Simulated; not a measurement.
# Ca on Pt(100): change of the work function

How does Ca on the hollow site change the work function of Pt(100) as the layer fills?

Main program and level: unnamed code; plane-wave DFT, PBE, built-in PAW.

### 1. Set-up

The cell holds 4 atoms: 4 Pt. Cell: a = 2.772 Å, b = 2.772 Å, c = 23.880 Å, α = 90.0°, β = 90.0°, γ = 90.0°. Vacuum lies along c.

As a file:

```cif
data_structure
_symmetry_space_group_name_H-M 'P 1'
_symmetry_Int_Tables_number 1
_cell_length_a 2.7719
_cell_length_b 2.7719
_cell_length_c 23.8800
_cell_angle_alpha 90.000
_cell_angle_beta 90.000
_cell_angle_gamma 90.000
_cell_volume 183.47
loop_
_atom_site_label
_atom_site_type_symbol
_atom_site_fract_x
_atom_site_fract_y
_atom_site_fract_z
_atom_site_occupancy
Pt1 Pt 0.50000 0.50000 0.37688 1
Pt2 Pt 0.00000 0.00000 0.45896 1
Pt3 Pt 0.50000 0.50000 0.54104 1
Pt4 Pt 0.00000 0.00000 0.62312 1
```

### 2. The clean slab

The bare slab comes first, as the zero from which every change is counted. The two lowest layers are held at bulk places and the upper ones relax. The dipole correction removes the false field that a one-sided slab makes across the periodic vacuum, so each face gets a flat vacuum level of its own.

Contents of input.yaml:

```yaml
crystal:
  lattice:
    - [2.7718585823, 0.0, 0.0]
    - [0.0, 2.7718585823, 0.0]
    - [0.0, 0.0, 23.88]
  atoms:
    - { symbol: Pt, position: [0.5, 0.5, 0.3768844221] }
    - { symbol: Pt, position: [0.0, 0.0, 0.458961474] }
    - { symbol: Pt, position: [0.5, 0.5, 0.541038526] }
    - { symbol: Pt, position: [0.0, 0.0, 0.6231155779] }
kpoints:
  mp_grid: { grid: [12, 12, 1] }
hamiltonian:
  xc: pbe
scf:
  occupations: { method: fermi_dirac, width: 0.1 }
  convergence: { dr2_threshold: 1.0e-08 }
efield:
  axis: 3
  dipole_correction: true
  ramp_position: 0.97
  ramp_width: 0.06
relax:
  f_tol: 0.02
  max_steps: 60
  constraints: [{ sites: [0, 1] }]
output:
  write_potential: true
  write_density: true
  volumetric_format: npy
```

On the command line:

```bash
$ dft run input.yaml --threads 4 --pin off --max-ram 16384MiB --backend cpu --events-out ev --progress --plain --runs-dir out
```

Numbers of over 12 decimals in the logs are rounded to 6 here.

What it wrote:

```text
Engine: dft, aarch64-unknown-linux-gnu
Pseudopotentials: kind: paw
Pseudopotential: Pt, paw, valence charge 18, recommended cutoff 420 eV (normal), Pt.paw
Functional definition: PBE
  parameter kappa = 0.804
  parameter beta = 0.066725
  exchange = pbe_x(kappa = kappa, mu = beta*pi^2/3)
  correlation = pbe_c(beta = beta)
Crystal: 4 atoms, lattice volume = 183.475 Å³
Basis set: ecut = 420 eV, 3659 PW (Γ), exchange–correlation on 40×40×320 points (8 copies of the dense FFT grid, shifted against one another)
Bands: 44, of which v1, the nominal top of the filled ones, is band 36 counted from 1 (35 counted from 0)
Symmetry: 8 space group operations
k-points: 28 of 144
Non-local potential: Pt, projectors of the file, l = 0: 3, l = 1: 2, l = 2: 2, l = 3: 1
PAW form: soft (Blöchl's): semilocal exchange-correlation on the pseudo side does not see the compensation charge
PAW one-centre angular grid: Pt, 590 points (default); XC on 64 Gauss nodes
Initial density: superposition of atomic densities (neutral atoms: chi_scale 0, normalization atom), corrected by the library's trained network
Initial wavefunctions: pseudopotential atomic-orbital guess
Functional: x = pbe(κ = 0.804, μ = 0.219515), c = pbe(β = 0.066725)
SCF iter   1: F=—  HF=-50090.468609 eV  |F-HF|=—  |Δ(HF+E_count)|=         —  Δρ=8.04e-3  dr2=7.30e-1  ethr=1.77e-3  p=0.000 e·Å  D=1.04e-13 V/Å  ΔV_dip=-0.00 eV  dr2_dipole=4.98e-7  V_vac-E_F(+/−)=5.19/5.19 eV  ⟨swp⟩=8.3  Hψ=5558  notcnv=0  defer=9
efield: sawtooth ramp at fractional position 0.9700 (set: `efield.ramp_position`, or a place that a band, a saddle search or an elastic batch's reference lends), width 0.0600; the density the first Hamiltonian is built on has a dipole p = 0.000 e·Å; the dipole correction subtracts the counter field D = 1.04e-13 V/Å, which shifts the + side's vacuum level by -0.00 eV against the − side's; the planar-averaged density in the ramp window peaks in size at 3.8e-6 e/Å³
preconditioner: auto → LDOS  [metal: Δε(μ)=0.022 eV  Ē_g=7.459 eV  σ=0.100 eV  W_gap=0.05  n_scr=36 (ndim 8)  ℏωp=17.3 eV  f_vac=0.607  D(μ)=6.87/eV (n_scr^D=54)  β→1.0]
SCF iter   2: F=—  HF=-50090.449350 eV  |F-HF|=—  |Δ(HF+E_count)|=   1.93e-2  Δρ=5.49e-3  dr2=9.54e-2  ethr=1.01e-3  p=0.000 e·Å  D=3.52e-5 V/Å  ΔV_dip=-0.00 eV  dr2_dipole=5.42e-7  V_vac-E_F(+/−)=5.66/5.67 eV  ⟨swp⟩=2.4  Hψ=1628  notcnv=0  defer=30
SCF iter   3: F=—  HF=-50090.441052 eV  |F-HF|=—  |Δ(HF+E_count)|=   8.30e-3  Δρ=1.95e-3  dr2=6.90e-2  ethr=1.33e-4  p=0.000 e·Å  D=4.86e-6 V/Å  ΔV_dip=-0.00 eV  dr2_dipole=4.19e-8  V_vac-E_F(+/−)=5.55/5.55 eV  ⟨swp⟩=2.0  Hψ=1911  notcnv=0  defer=30
SCF iter   4: F=—  HF=-50090.437305 eV  |F-HF|=—  |Δ(HF+E_count)|=   3.75e-3  Δρ=6.62e-4  dr2=1.10e-3  ethr=9.58e-5  p=0.000 e·Å  D=7.91e-7 V/Å  ΔV_dip=-0.00 eV  dr2_dipole=9.87e-10  V_vac-E_F(+/−)=5.66/5.66 eV  ⟨swp⟩=1.8  Hψ=1304  notcnv=0  defer=30
SCF iter   5: F=—  HF=-50090.437564 eV  |F-HF|=—  |Δ(HF+E_count)|=   2.59e-4  Δρ=2.48e-4  dr2=1.11e-4  ethr=1.52e-6  p=0.000 e·Å  D=8.04e-7 V/Å  ΔV_dip=-0.00 eV  dr2_dipole=2.06e-10  V_vac-E_F(+/−)=5.65/5.65 eV  ⟨swp⟩=2.8  Hψ=2122  notcnv=0  defer=30
SCF iter   6: F=—  HF=-50090.437585 eV  |F-HF|=—  |Δ(HF+E_count)|=   2.10e-5  Δρ=5.85e-5  dr2=1.53e-5  ethr=1.55e-7  p=-0.000 e·Å  D=-4.66e-8 V/Å  ΔV_dip=0.00 eV  dr2_dipole=3.65e-11  V_vac-E_F(+/−)=5.64/5.64 eV  ⟨swp⟩=2.1  Hψ=1826  notcnv=0  defer=30
SCF iter   7: F=—  HF=-50090.437618 eV  |F-HF|=—  |Δ(HF+E_count)|=   3.29e-5  Δρ=2.04e-5  dr2=1.14e-6  ethr=2.12e-8  p=-0.000 e·Å  D=-2.75e-7 V/Å  ΔV_dip=0.00 eV  dr2_dipole=4.48e-11  V_vac-E_F(+/−)=5.64/5.64 eV  ⟨swp⟩=2.4  Hψ=1865  notcnv=0  defer=30
SCF iter   8: F=—  HF=-50090.437617 eV  |F-HF|=—  |Δ(HF+E_count)|=   3.51e-7  Δρ=8.31e-6  dr2=3.10e-7  ethr=1.58e-9  p=0.000 e·Å  D=1.15e-8 V/Å  ΔV_dip=-0.00 eV  dr2_dipole=3.40e-13  V_vac-E_F(+/−)=5.64/5.64 eV  ⟨swp⟩=3.0  Hψ=2289  notcnv=0  defer=28
SCF iter   9: F=—  HF=-50090.437617 eV  |F-HF|=—  |Δ(HF+E_count)|=   1.59e-8  Δρ=1.88e-6  dr2=2.07e-8  ethr=4.31e-10  p=-0.000 e·Å  D=-4.95e-8 V/Å  ΔV_dip=0.00 eV  dr2_dipole=8.36e-13  V_vac-E_F(+/−)=5.64/5.64 eV  ⟨swp⟩=2.0  Hψ=1753  notcnv=0  defer=28
SCF iter  10: F=-50090.437617 eV  HF=-50090.437617 eV  |F-HF|=2.95e-9  |Δ(HF+E_count)|=   8.65e-9  Δρ=3.44e-7  dr2=2.97e-10  ethr=1.39e-11  p=-0.000 e·Å  D=-1.37e-8 V/Å  ΔV_dip=0.00 eV  dr2_dipole=1.95e-14  V_vac-E_F(+/−)=5.64/5.64 eV  ⟨swp⟩=10.2  Hψ=8684  notcnv=0
SCF 1 converged in 10 iterations: F = -50090.437617 eV  dr2 = 2.97e-10
  greatest PAW one-centre occupation: 1.000 electrons in one spin orbital (limit 2), on the Pt atom at site 2 (counted from 0), in its partial waves of l = 0
relax step   1: F+E_penalty+E_count = -50090.43761743 eV  Δ(F+E_penalty+E_count) = +0.000e0 eV  max|allowed force component| = 2.113e-1 eV/Å  Δτ_max = 0.0000 Å  (10 SCF iters, accepted)
Initial density: handed on by an earlier stage of this run
Initial wavefunctions: those handed on with the density
iter 1 solved again at ethr=1.68e-4 eV; its pass at ethr=3.10e-3 eV (dr2=1.21e-1 eV) is discarded
SCF iter   1: F=—  HF=-50090.448860 eV  |F-HF|=—  |Δ(HF+E_count)|=         —  Δρ=7.20e-3  dr2=1.44e-1  ethr=1.68e-4  p=0.000 e·Å  D=1.20e-7 V/Å  ΔV_dip=-0.00 eV  dr2_dipole=2.86e-2  V_vac-E_F(+/−)=5.68/5.68 eV  ⟨swp⟩=2.0  Hψ=4900  notcnv=0  defer=32
efield: sawtooth ramp at fractional position 0.9700 (set: `efield.ramp_position`, or a place that a band, a saddle search or an elastic batch's reference lends), width 0.0600; the density the first Hamiltonian is built on has a dipole p = 0.000 e·Å; the dipole correction subtracts the counter field D = 1.20e-7 V/Å, which shifts the + side's vacuum level by -0.00 eV against the − side's; the planar-averaged density in the ramp window peaks in size at 7.2e-7 e/Å³
eigensolver tolerance schedule calibrated: the retry pair's looser diagonalisation under-reported the residual by θ = 0.16 (0.12/decade); ethr = c·dr2/N_el runs at the constant in force after the calibration composes with the one it found (an armed cap, an earlier calibration), c = 6.5e-2
preconditioner: auto → LDOS  [metal: Δε(μ)=0.007 eV  Ē_g=7.403 eV  σ=0.100 eV  W_gap=0.02  n_scr=36 (ndim 8)  ℏωp=17.3 eV  f_vac=0.602  D(μ)=7.40/eV (n_scr^D=64)  β→1.0]
SCF iter   2: F=—  HF=-50090.446785 eV  |F-HF|=—  |Δ(HF+E_count)|=   2.08e-3  Δρ=3.16e-3  dr2=5.27e-2  ethr=1.30e-4  p=0.004 e·Å  D=4.28e-3 V/Å  ΔV_dip=-0.10 eV  dr2_dipole=1.12e-2  V_vac-E_F(+/−)=5.57/5.67 eV  ⟨swp⟩=2.0  Hψ=2079  notcnv=0  defer=32
[...]
SCF iter   4: F=—  HF=-50090.445360 eV  |F-HF|=—  |Δ(HF+E_count)|=   1.13e-3  Δρ=1.63e-4  dr2=6.22e-5  ethr=9.24e-6  p=-0.000 e·Å  D=-5.09e-5 V/Å  ΔV_dip=0.00 eV  dr2_dipole=3.74e-6  V_vac-E_F(+/−)=5.65/5.65 eV  ⟨swp⟩=2.0  Hψ=1819  notcnv=0  defer=33
SCF iter   5: F=—  HF=-50090.445347 eV  |F-HF|=—  |Δ(HF+E_count)|=   1.34e-5  Δρ=5.80e-5  dr2=2.88e-5  ethr=8.64e-8  p=-0.000 e·Å  D=-5.54e-5 V/Å  ΔV_dip=0.00 eV  dr2_dipole=1.59e-7  V_vac-E_F(+/−)=5.65/5.65 eV  ⟨swp⟩=3.0  Hψ=2355  notcnv=0  defer=33
SCF iter   6: F=—  HF=-50090.445345 eV  |F-HF|=—  |Δ(HF+E_count)|=   1.47e-6  Δρ=2.93e-5  dr2=1.00e-5  ethr=4.00e-8  p=-0.000 e·Å  D=-9.50e-5 V/Å  ΔV_dip=0.00 eV  dr2_dipole=4.91e-10  V_vac-E_F(+/−)=5.65/5.65 eV  ⟨swp⟩=1.0  Hψ=1199  notcnv=0  defer=33
SCF iter   7: F=—  HF=-50090.445347 eV  |F-HF|=—  |Δ(HF+E_count)|=   1.27e-6  Δρ=1.44e-5  dr2=1.38e-6  ethr=1.39e-8  p=-0.000 e·Å  D=-1.18e-4 V/Å  ΔV_dip=0.00 eV  dr2_dipole=5.17e-9  V_vac-E_F(+/−)=5.65/5.65 eV  ⟨swp⟩=1.1  Hψ=1219  notcnv=0  defer=33
SCF iter   8: F=—  HF=-50090.445344 eV  |F-HF|=—  |Δ(HF+E_count)|=   2.61e-6  Δρ=5.00e-6  dr2=9.97e-8  ethr=1.91e-9  p=-0.000 e·Å  D=-1.35e-4 V/Å  ΔV_dip=0.00 eV  dr2_dipole=3.09e-10  V_vac-E_F(+/−)=5.65/5.65 eV  ⟨swp⟩=2.0  Hψ=1450  notcnv=0  defer=33
SCF iter   9: F=—  HF=-50090.445344 eV  |F-HF|=—  |Δ(HF+E_count)|=   1.17e-7  Δρ=1.59e-6  dr2=1.06e-8  ethr=1.38e-10  p=-0.000 e·Å  D=-1.32e-4 V/Å  ΔV_dip=0.00 eV  dr2_dipole=1.58e-10  V_vac-E_F(+/−)=5.65/5.65 eV  ⟨swp⟩=2.1  Hψ=1693  notcnv=0  defer=33
SCF iter  10: F=-50090.445344 eV  HF=-50090.445344 eV  |F-HF|=4.86e-9  |Δ(HF+E_count)|=   2.57e-8  Δρ=6.75e-7  dr2=2.60e-9  ethr=1.39e-11  p=-0.000 e·Å  D=-1.31e-4 V/Å  ΔV_dip=0.00 eV  dr2_dipole=4.40e-11  V_vac-E_F(+/−)=5.65/5.65 eV  ⟨swp⟩=9.2  Hψ=7976  notcnv=0
SCF 3 converged in 10 iterations: F = -50090.445344 eV  dr2 = 2.60e-9
relax step   3: F+E_penalty+E_count = -50090.44534417 eV  Δ(F+E_penalty+E_count) = -7.708e-3 eV  max|allowed force component| = 2.648e-2 eV/Å  Δτ_max = 0.0673 Å  (10 SCF iters, accepted)
SCF iter   1: F=—  HF=-50090.445443 eV  |F-HF|=—  |Δ(HF+E_count)|=         —  Δρ=3.18e-4  dr2=1.94e-4  ethr=7.05e-6  p=-0.000 e·Å  D=-1.31e-4 V/Å  ΔV_dip=0.00 eV  dr2_dipole=2.64e-5  V_vac-E_F(+/−)=5.66/5.65 eV  ⟨swp⟩=2.1  Hψ=2394  notcnv=0  defer=32
efield: sawtooth ramp at fractional position 0.9700 (set: `efield.ramp_position`, or a place that a band, a saddle search or an elastic batch's reference lends), width 0.0600; the density the first Hamiltonian is built on has a dipole p = -0.000 e·Å; the dipole correction subtracts the counter field D = -1.31e-4 V/Å, which shifts the + side's vacuum level by +0.00 eV against the − side's; the planar-averaged density in the ramp window peaks in size at 4.8e-7 e/Å³
preconditioner: auto → LDOS  [metal: Δε(μ)=0.022 eV  Ē_g=7.459 eV  σ=0.100 eV  W_gap=0.06  n_scr=36 (ndim 8)  ℏωp=17.3 eV  f_vac=0.605  D(μ)=7.26/eV (n_scr^D=64)  β→1.0]
SCF iter   2: F=—  HF=-50090.445427 eV  |F-HF|=—  |Δ(HF+E_count)|=   1.63e-5  Δρ=1.34e-4  dr2=8.54e-5  ethr=2.70e-7  p=0.000 e·Å  D=5.04e-5 V/Å  ΔV_dip=-0.00 eV  dr2_dipole=1.99e-5  V_vac-E_F(+/−)=5.65/5.65 eV  ⟨swp⟩=2.9  Hψ=2553  notcnv=0  defer=32
SCF iter   3: F=—  HF=-50090.445418 eV  |F-HF|=—  |Δ(HF+E_count)|=   8.29e-6  Δρ=4.28e-5  dr2=1.09e-5  ethr=1.19e-7  p=-0.000 e·Å  D=-1.63e-4 V/Å  ΔV_dip=0.00 eV  dr2_dipole=2.88e-7  V_vac-E_F(+/−)=5.66/5.65 eV  ⟨swp⟩=2.0  Hψ=1825  notcnv=0  defer=32
SCF iter   4: F=—  HF=-50090.445408 eV  |F-HF|=—  |Δ(HF+E_count)|=   1.03e-5  Δρ=1.49e-5  dr2=5.95e-7  ethr=1.51e-8  p=-0.000 e·Å  D=-1.36e-4 V/Å  ΔV_dip=0.00 eV  dr2_dipole=3.89e-9  V_vac-E_F(+/−)=5.66/5.65 eV  ⟨swp⟩=2.0  Hψ=1747  notcnv=0  defer=32
SCF iter   5: F=—  HF=-50090.445412 eV  |F-HF|=—  |Δ(HF+E_count)|=   4.32e-6  Δρ=5.87e-6  dr2=3.03e-7  ethr=8.26e-10  p=-0.000 e·Å  D=-1.31e-4 V/Å  ΔV_dip=0.00 eV  dr2_dipole=1.46e-9  V_vac-E_F(+/−)=5.66/5.65 eV  ⟨swp⟩=2.9  Hψ=2115  notcnv=0  defer=32
SCF iter   6: F=—  HF=-50090.445412 eV  |F-HF|=—  |Δ(HF+E_count)|=   4.16e-8  Δρ=3.53e-6  dr2=1.11e-7  ethr=4.21e-10  p=-0.000 e·Å  D=-1.33e-4 V/Å  ΔV_dip=0.00 eV  dr2_dipole=8.06e-10  V_vac-E_F(+/−)=5.66/5.65 eV  ⟨swp⟩=1.0  Hψ=1200  notcnv=0  defer=32
SCF iter   7: F=-50090.445413 eV  HF=-50090.445413 eV  |F-HF|=8.38e-9  |Δ(HF+E_count)|=   3.68e-8  Δρ=1.35e-6  dr2=8.39e-9  ethr=1.39e-11  p=-0.000 e·Å  D=-1.32e-4 V/Å  ΔV_dip=0.00 eV  dr2_dipole=2.29e-12  V_vac-E_F(+/−)=5.66/5.65 eV  ⟨swp⟩=8.9  Hψ=8785  notcnv=0
SCF 4 converged in 7 iterations: F = -50090.445413 eV  dr2 = 8.39e-9
relax step   4: F+E_penalty+E_count = -50090.44541254 eV  Δ(F+E_penalty+E_count) = -6.837e-5 eV  max|allowed force component| = 8.251e-4 eV/Å  Δτ_max = 0.0046 Å  (7 SCF iters, accepted)
NSCF: frozen V_eff on 28 k-points
the band table was solved once a step of the walk had ended and its energy, with any forces and stress, was formed, with the checks that follow a solve (6539 applications of the Hamiltonian). They found nothing against the state; the energy, forces and stress were not computed again (output.eigenvalues in the input reference)
WARN: The output density's exchange-correlation potential varies sharply where the density is thin. Do not read a vacuum level from v_tot or v_xc, or from such a field of the output density. On a cell that repeats whose density bears no net charge and no dipole along the vacuum's axis use v_es (v_loc + v_h of the components); under efield.dipole_correction with no amplitude use v_es + v_field, which holds any externa [...]
SCF converged after 7 iterations
Free energy (F): -50090.445413 eV
Harris-Foulkes:  -50090.445413 eV  (|F-HF|=8.38e-9)
Internal energy: -50090.216692 eV  (E = F + TS)
E sigma→0 (E₀):  -50090.331052 eV
Entropy (-TS):   -0.228721 eV (-57.180 meV/atom)
Fermi energy:    3.855133 eV
Dipole field:    D = -0.000130 V/Å  (p = -0.000132 e·Å, saw-weighted, corrected)
Work function:   Φ+ = 5.6553 eV   Φ− = 5.6522 eV
Levels:          The Fermi level and band energies are counted from a zero that moves with the ramp; work functions are not
--- Per-component energies (eV) ---
  E_band       = -1889.403346
  E_kinetic    = 2546.711663
  E_local      = -116444.306391  (includes V_loc(G=0)·N_el)
  E_nonlocal   = 801.046176
  E_hartree    = 56784.297645
  E_xc         = -1043.845395
  E_vxc        = -1206.741735  (∫ρ·V_xc dr)
  E_paw        = -37816.425362  (= ΣΔE_a)
  E_vpaw       = -1154.697667  (= ΣTr[D̂ρ^β])
  E_aug_tail   = 0.000804  (compensation charges beyond the density's cutoff)
  E_efield     = 0.000000  (sawtooth field / dipole correction)
  E_vefield    = 0.000242  (∫n·V_field dr)
  E_ewald      = 45082.304169
  E_smearing   = -0.228721  (= −TS)
  E_closure    = 0.000000  (closes the sum)
  Σ components = -50090.445413   (vs F -50090.445413, Δ=0.00e0)
--- Forces (eV/Å), atoms counted from 1 ---
  atom   1  Pt     0.00000000     0.00000000    -0.09145898
  atom   2  Pt     0.00000000     0.00000000     0.09063166
  atom   3  Pt     0.00000000     0.00000000     0.00002562
  atom   4  Pt    -0.00000000     0.00000000     0.00082508
  max |Σ_I F_I| component: 2.34e-5 eV/Å
--- Band table (eV; the first three rows and the last of 28) ---
  k-point 0: bands = [... 32 lower, 3.1245, 3.2159, 3.2159, 3.8341, 4.0018, 4.1157, 4.1157, 4.1269, ... 4 higher]
  k-point 1: bands = [... 32 lower, 2.7441, 2.7810, 3.4747, 3.5937, 3.6566, 3.8896, 4.1778, 4.7078, ... 4 higher]
  k-point 2: bands = [... 32 lower, 2.4631, 2.4811, 3.4027, 3.4128, 3.4257, 3.8354, 4.1687, 5.6199, ... 4 higher]
  k-point 27: bands = [... 32 lower, 4.3781, 4.3925, 4.9579, 4.9788, 7.2040, 7.2040, 9.9928, 9.9928, ... 4 higher]
--- Relaxed structure (4 steps of the walk, 4 accepted, 0 SCFs on fresh bases) ---
  F+E_penalty+E_count = -50090.44541254 eV   max|allowed force component| = 8.251e-4 eV/Å
  atoms:
    - { symbol: Pt, position: [0.5, 0.5, 0.3768844221] }
    - { symbol: Pt, position: [0.0, 0.0, 0.458961474] }
    - { symbol: Pt, position: [0.5, 0.5, 0.542925] }
    - { symbol: Pt, position: [0, 0.0, 0.625565] }
```

Run time: 19 s. Hardware: 4 threads of Arm Neoverse V2, shared host; peak memory 0.54 GiB; 72 s of CPU time.

Step by step:

| step | energy less that of the first step (eV) | largest force component (eV/Å) |
| --- | --- | --- |
| 1 | 0.0000 | 0.2113 |
| 2 | 0.0000 | 0.1645 |
| 3 | -0.0077 | 0.0265 |
| 4 | -0.0078 | 0.0008 |

The run keeps the 8 symmetry operations that it works with, so distortions that break them were not tested.

The atoms that moved most (Å):

| atom | dx | dy | dz | length |
| --- | --- | --- | --- | --- |
| Pt4 | 0.000 | 0.000 | 0.058 | 0.058 |
| Pt3 | 0.000 | 0.000 | 0.045 | 0.045 |

The relaxed structure:

```xyz
4
Lattice="2.7719 0.0000 0.0000 0.0000 2.7719 0.0000 0.0000 0.0000 23.8800" Properties=species:S:1:pos:R:3
Pt    1.3859    1.3859    9.0000
Pt    0.0000    0.0000   10.9600
Pt    1.3859    1.3859   12.9651
Pt    0.0000    0.0000   14.9385
```

Numbers from this step:

```
energy at zero smearing   : -50090.3311 eV
work function, upper face : 5.655 eV
dipole along the normal   : -1.32e-4 e·Å
```

Running mean over 1.96 Å of the planar mean; the ramp of the sawtooth is left out. The electron's electrostatic potential energy less the Fermi level by z:

| z (Å) | electron's electrostatic potential energy less the Fermi level (eV) |
| --- | --- |
| 3.0 | 5.65 |
| 3.5 | 5.65 |
| 4.0 | 5.65 |
| 4.5 | 5.65 |
| 5.0 | 5.65 |
| 5.5 | 5.64 |
| 6.0 | 5.61 |
| 6.5 | 5.48 |
| 7.0 | 4.96 |
| 7.5 | 2.59 |
| 8.0 | -3.03 |
| 8.5 | -8.79 |
| 9.0 | -11.3 |
| 9.5 | -11.8 |
| 10.0 | -12.0 |
| 10.5 | -12.1 |
| 11.0 | -12.1 |
| 11.5 | -11.9 |
| 12.0 | -11.7 |
| 12.5 | -11.9 |
| 13.0 | -12.1 |
| 13.5 | -12.0 |
| 14.0 | -11.8 |
| 14.5 | -11.7 |
| 15.0 | -11.1 |
| 15.5 | -8.20 |
| 16.0 | -2.23 |
| 16.5 | 3.06 |
| 17.0 | 5.07 |
| 17.5 | 5.51 |
| 18.0 | 5.62 |
| 18.5 | 5.65 |
| 19.0 | 5.65 |
| 19.5 | 5.65 |
| 20.0 | 5.66 |
| 20.5 | 5.66 |

The relaxation took 4 steps and lowered the energy by 0.0078 eV; the largest force on the free atoms ends at 8.2e-4 eV/Å.

The work function of the upper face is 5.66 eV.

(Part 1 of 3 ends here.)

[Logs are printed without paths, hosts, clocks, repeated set-up lines and the standing remarks that a program may print on its own settings, such as how far it seeks lower states.]

[Hosts, paths, dates, database ids (printed as entryN), source tags and the programs' standing remarks are cut or masked in the printed files.]

[Maps of the electrostatic potential energy from the program leave out the sawtooth potential of an applied field or a dipole correction, so their vacuum need not be flat; planar profiles and work functions include it.]
